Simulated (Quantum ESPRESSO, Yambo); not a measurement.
# NiSeS (1T monolayer (Janus)): G0W0 with Yambo, start to end, part 2 of 3

Wanted: ground state, empty states, screening and self-energy for NiSeS (1T monolayer (Janus)).

Quantum ESPRESSO 7.5 and Yambo 5.3.0; PBE and many-body steps on it, plane waves. Known limits of the many-body steps: not at the basis limit; no spin polarisation; d states lean on the start; no spin-orbit coupling.

So far. Step 2 (Ground state): The gap is indirect, with the least direct gap 0.49 eV higher. Step 3 (Bands along the symmetry lines): The gap is 0.377 eV, as in the run before at this level.

**4. Empty states on the mesh, 6×6×1 mesh, 107 bands**

Level of this step: DFT, PBE, plane waves, norm-conserving pseudopotentials (Quantum ESPRESSO).

The sums over transitions need many empty states on a uniform mesh; this step solves for them.

Contents of pw.in:

```
&control
  calculation = 'nscf'
  prefix = 'x'
  outdir = 'o'
  pseudo_dir = 'pseudo'
/
&system
  ibrav = 0
  nat = 3
  ntyp = 3
  ecutwfc = 104.0
  nbnd = 107
  force_symmorphic = .true.
/
&electrons
  conv_thr = 1e-9
  electron_maxstep = 80
  diago_full_acc = .true.
  diago_thr_init = 5e-6
/
ATOMIC_SPECIES
  Ni 58.693 Ni.upf
  S 32.06 S.upf
  Se 78.971 Se.upf
CELL_PARAMETERS angstrom
  3.4439091558 0.0000000001 0.0000000000
  -1.7219545779 2.9825128172 0.0000000000
  0.0000000000 0.0000000000 15.0000000000
ATOMIC_POSITIONS crystal
  Ni 0.0000000000 0.0000000000 0.5035395504
  S 0.3333333333 0.6666666667 0.5784614104
  Se 0.6666666667 0.3333333333 0.4179990392
K_POINTS automatic
  6 6 1 0 0 0
```

Started as:

```bash
> OMP_NUM_THREADS=1 mpirun -n 4 pw.x -nk 4 -in pw.in > pw.out
```

The log of the run:

```text
[banner, memory and clock lines left out]
Program PWSCF v.7.5 starts

     Atomic positions and unit cell read from directory:
     o/x.save/

     Message from routine setup:
     using ibrav=0 with symmetry is DISCOURAGED, use correct ibrav instead

     G-vector sticks info

     bravais-lattice index     =            0
     lattice parameter (alat)  =       6.5080  a.u.
     unit-cell volume          =    1039.7331 (a.u.)^3
     number of atoms/cell      =            3
     number of atomic types    =            3
     number of electrons       =        48.00
     number of Kohn-Sham states=          107
     kinetic-energy cutoff     =     104.0000  Ry
     charge density cutoff     =     416.0000  Ry
     Exchange-correlation= PBE
                           (   1   4   3   4   0   0   0)

     celldm(1)=   6.508045  celldm(2)=   0.000000  celldm(3)=   0.000000
     celldm(4)=   0.000000  celldm(5)=   0.000000  celldm(6)=   0.000000

     crystal axes: (cart. coord. in units of alat)
               a(1) = (   1.000000   0.000000   0.000000 )
               a(2) = (  -0.500000   0.866025   0.000000 )
               a(3) = (   0.000000   0.000000   4.355516 )

     reciprocal axes: (cart. coord. in units 2 pi/alat)
               b(1) = (  1.000000  0.577350 -0.000000 )
               b(2) = ( -0.000000  1.154701  0.000000 )
               b(3) = (  0.000000 -0.000000  0.229594 )
     Pseudo is Norm-conserving + core correction, Zval = 18.0
     Generated using ONCVPSP code by D. R. Hamann
     Using radial grid of 1372 points,  6 beta functions with:
     Pseudo is Norm-conserving + core correction, Zval =  6.0
     Generated using ONCVPSP code by D. R. Hamann
     Using radial grid of 1146 points,  6 beta functions with:
     Pseudo is Norm-conserving + core correction, Zval = 24.0
     Generated using ONCVPSP code by D. R. Hamann
     Using radial grid of 1214 points,  6 beta functions with:
     Ni               18.00    58.69300     Ni( 1.00)
     S                 6.00    32.06000     S ( 1.00)
     Se               24.00    78.97100     Se( 1.00)

      6 Sym. Ops. (no inversion) found

   Cartesian axes

     site n.     atom                  positions (alat units)
         1        Ni     tau(   1) = (   0.0000000   0.0000000   2.1931744  )
         2        S      tau(   2) = (  -0.0000000   0.5773503   2.5194977  )
         3        Se     tau(   3) = (   0.5000000   0.2886751   1.8206013  )

     number of k points=     7
                       cart. coord. in units 2pi/alat
        k(    1) = (   0.0000000   0.0000000   0.0000000), wk =   0.0555556
        k(    2) = (  -0.0000000   0.1924501   0.0000000), wk =   0.3333333
        k(    3) = (  -0.0000000   0.3849002   0.0000000), wk =   0.3333333
        k(    4) = (   0.0000000  -0.5773503   0.0000000), wk =   0.1666667
        k(    5) = (   0.1666667   0.2886751   0.0000000), wk =   0.3333333
        k(    6) = (   0.1666667   0.4811252   0.0000000), wk =   0.6666667
        k(    7) = (   0.3333333   0.5773503   0.0000000), wk =   0.1111111

     Dense  grid:   148937 G-vectors     FFT dimensions: (  45,  45, 192)

     The potential is recalculated from file :
     o/x.save/charge-density

     Starting wfcs are   27 randomized atomic wfcs +   80 random wfcs

     Band Structure Calculation

     End of band structure calculation

          k = 0.0000 0.0000 0.0000 ( 18609 PWs)   bands (ev):

  -208.2186-147.7019-147.7019-147.6805-103.8809 -64.2646 -64.2646 -64.2077
   -47.8757 -47.8757 -47.8546 -47.8546 -47.8473 -14.6883 -12.4744  -4.8703
    -4.1142  -4.1142  -2.2756  -2.2756  -1.4001  -0.6211   0.1147   0.1147
     1.8341   1.8341   4.4356   5.1873   5.9588   6.0122   7.8261   8.2451
[...]
37.2458  37.7876  37.7876

          k =-0.0000 0.1925 0.0000 ( 18696 PWs)   bands (ev):

  -208.2186-147.7019-147.7019-147.6805-103.8809 -64.2655 -64.2648 -64.2076
[...]
37.2368  37.5765  37.7137

          k =-0.0000 0.3849 0.0000 ( 18622 PWs)   bands (ev):

  -208.2186-147.7019-147.7019-147.6805-103.8808 -64.2671 -64.2653 -64.2074
[...]
33.0441  33.3597  34.0624  34.1854  34.2104  34.5473  34.6697  34.9978
    35.2824  35.7019  35.7971  36.0813  36.1905  36.6885  36.8693  36.9706
    37.5011  38.0855  38.4570

          k = 0.0000-0.5774 0.0000 ( 18600 PWs)   bands (ev):

     [... further k-points ...]

     highest occupied, lowest unoccupied level (ev):     0.1147    0.5646

     XML data file, pseudopotentials, collected wavefunctions
```

It took 41 s on 4 MPI ranks of Arm Neoverse V1, shared host; peak memory 1.1 GiB.

This step gave:

```
gap                                                           : 0.4499 eV
k of the valence top                                          : 0, 0, 0
k of the conduction bottom                                    : 0.3333, 0.3333, 0
least direct gap                                              : 0.9163 eV
k points computed                                             : 7
lowest point of the top converged band, above the valence top : 37.60 eV
```

On this mesh the gap is 0.450 eV. The earlier step found 0.377 eV, so this mesh misses an edge.

**5. Conversion and set-up**

This step: Yambo 5.3.0; conversion and set-up on PBE, plane waves, norm-conserving pseudopotentials.

The states are converted to the many-body program's format and the q mesh is built.

Started as:

```bash
> (cd o/x.save; p2y > p2y.log; mv SAVE ../..); yambo > setup.log
```

The log of the run:

```text
 Yambo, version 5.3.0

 [02] CORE Variables Setup
 =========================

  [02.01] Unit cells
  ==================

  Cell kind             :  HCP
  Atoms in the cell     :  Ni  S  Se
  number of Ni atoms    :  1
  number of S  atoms    :  1
  number of Se atoms    :  1

  List of atomic masses
  Mass of Ni    :  58.69300
  Mass of S     :  32.06000
  Mass of Se    :  78.97100

  List of atomic coordinates    : [cc]
  Ni1       :   0.00000   0.00000  14.27328  order 1
  S1       : -0.32540E-09   3.7574       16.397      order 2
  Se1       :   3.25402   1.87871  11.84856  order 3

  Alat factors          :   6.50805   5.63613  28.34589 [a.u.]
  Direct lattice volume :   1039.73    [a.u.]
  Direct lattice vectors:  A[ 1 ]  A[ 2 ]  A[ 3 ]
   A[ 1 ]:   1.0000      0.33529E-10   0.0000      [iru]
    6.5080      0.18897E-09   0.0000      [cc]
   A[ 2 ]: -0.500000  1.000000  0.000000  [iru]
  -3.254023  5.636132  0.000000  [cc]
   A[ 3 ]:  0.000000  0.000000  1.000000  [iru]
    0.00000   0.00000  28.34589  [cc]

  Recip. lattice volume :  0.238571 [a.u.]
  Recip. lattice vectors:  B[ 1 ]  B[ 2 ]  B[ 3 ]
   B[ 1 ]:  1.000000  0.500000  0.000000  [iku]
   0.965449  0.557402 -0.000000  [cc]
   B[ 2 ]: -0.33529E-10   1.0000       0.0000      [iku]
  -0.32370E-10   1.1148       0.0000      [cc]
   B[ 3 ]:  0.000000  0.000000  1.000000  [iku]
   0.000000 -0.000000  0.221661  [cc]

  [02.02] Symmetries
  ==================

  Inversion symmetry    : yes
  Spatial inversion     : no
  Inversion index       :   7
  K-space Time-reversal : yes
  Magnetic symmetries   : no
  Time-reversal derived K-space symmetries:   7  12
  Group table correct   : yes
  Symmetries units      :  [cc]

   [S  1]:   1.0000     -0.18814E-26   0.0000      0.21962E-16   1.0000       0.0000       0.0000       0.0000       1.0000
   [S  2]: -0.500000  0.866025  0.000000 -0.866025 -0.500000  0.000000  0.000000  0.000000  1.000000
   [S  3]: -0.500000 -0.866025  0.000000  0.866025 -0.500000  0.000000  0.000000  0.000000  1.000000
   [S  4]:  -1.0000     -0.58074E-10   0.0000     -0.21962E-16   1.0000       0.0000       0.0000       0.0000       1.0000
   [S  5]:  0.500000  0.866025  0.000000  0.866025 -0.500000  0.000000  0.000000  0.000000  1.000000
   [S  6]:  0.500000 -0.866025  0.000000 -0.866025 -0.500000  0.000000  0.000000  0.000000  1.000000
   [S* 7]:  -1.0000      0.18814E-26  -0.0000     -0.21962E-16  -1.0000      -0.0000      -0.0000      -0.0000      -1.0000
   [S* 8]:  0.500000 -0.866025 -0.000000  0.866025  0.500000 -0.000000 -0.000000 -0.000000 -1.000000
   [S* 9]:  0.500000  0.866025 -0.000000 -0.866025  0.500000 -0.000000 -0.000000 -0.000000 -1.000000
   [S*10]:   1.0000      0.58074E-10  -0.0000      0.21962E-16  -1.0000      -0.0000      -0.0000      -0.0000      -1.0000
   [S*11]: -0.500000 -0.866025 -0.000000 -0.866025  0.500000 -0.000000 -0.000000 -0.000000 -1.000000
[...]
K/Q-points units:
  rlu = crystal or reduced units; cc = cartesian coordinates; iku = interal k-units

  K [1]          [rlu]:  0.000000  0.000000  0.000000
         WF components:  18609
  K [2]          [rlu]: -0.22305E-27  0.16667       0.0000
         WF components:  18696
  K [3]          [rlu]: -0.44611E-27  0.33333       0.0000
         WF components:  18622
  K [4]          [rlu]: -0.59011E-26 -0.50000       0.0000
         WF components:  18600
  K [5]          [rlu]:  0.166667  0.166667  0.000000
         WF components:  18615
  K [6]          [rlu]:  0.166667  0.333333  0.000000
         WF components:  18590
  K [7]          [rlu]:  0.333333  0.333333  0.000000
         WF components:  18642

  [02.05] Energies & Occupations
  ==============================

  [X] === General ===
  [X] Electronic Temperature                        :  0.000000  0.000000 [eV K]
  [X] Bosonic    Temperature                        :  0.000000  0.000000 [eV K]
  [X] Finite Temperature mode                       : no
  [X] El. density                                   :  0.31154E+24 [cm-3]
  [X] Fermi Level                                   :  0.114685 [eV]

  [X] === Gaps and Widths ===
  [X] Conduction Band Min                           :  0.449937 [eV]
  [X] Valence Band Max                              :  0.000000 [eV]
  [X] Filled Bands                                  :  24
  [X] Empty Bands                                   :   25  107
  [X] Direct Gap                                    :  0.916266 [eV]
  [X] Direct Gap localized at k                     :  2
  [X] Indirect Gap                                  :  0.449937 [eV]
  [X] Indirect Gap between kpts                     :   1   7
  [X] Last valence band width                       :  1.694285 [eV]
  [X] 1st conduction band width                     :  1.269486 [eV]

  E @ K [1]:  [eV]
  -208.3333 -147.8166 -147.8166 -147.7952 -103.9956  -64.3793  -64.3793  -64.3223
[...]
occ @ K [1]
[...]
E @ K [2]:  [eV]
[...]
occ @ K [2]
[...]
E @ K [3]:  [eV]
[...]
occ @ K [3]
[...]
E @ K [4]:  [eV]
[...]
occ @ K [4]
[...]
E @ K [5]:  [eV]
[...]
occ @ K [5]
[...]
E @ K [6]:  [eV]
[...]
occ @ K [6]
[...]
E @ K [7]:  [eV]
[...]
occ @ K [7]
[...]
0.000000  0.000000  0.000000  0.000000  0.000000  0.000000  0.000000  0.000000
   0.000000  0.000000  0.000000  0.000000  0.000000  0.000000  0.000000  0.000000

 [03] Transferred momenta grid and indexing
 ==========================================

 IBZ Q-points                                      :   7
 BZ  Q-points                                      :   36

 K/Q-points units:
 rlu = crystal or reduced units; cc = cartesian coordinates; iku = interal k-units

 Q [1]          [rlu]:  0.000000  0.000000  0.000000
 Q [2]          [rlu]:  0.42266E-17  0.16667       0.0000
 Q [3]          [rlu]:  0.84532E-17  0.33333       0.0000
 Q [4]          [rlu]: -0.12680E-16 -0.50000       0.0000
 Q [5]          [rlu]:  0.166667  0.166667  0.000000
 Q [6]          [rlu]:  0.166667  0.333333  0.000000
 Q [7]          [rlu]:  0.333333  0.333333  0.000000

  [03.01] X indexes
  =================

   [03.01.01] Sigma indexes
   ========================

 [06] Game Over & Game summary
```

(Continued in part 3 of 3.)

[Paths, hosts, dates, memory and timing lines, banners, echoed tables and standing remarks are left out of the program output.]

[Logs are printed without paths, hosts, clocks, repeated set-up lines and the standing remarks that a program may print on its own settings, such as how far it seeks lower states.]

[Runs of the session that timed out or met a known fault of the program may be left out.]

[Hosts, paths, dates, database ids (printed as entryN), source tags and the programs' standing remarks are cut or masked in the printed files.]
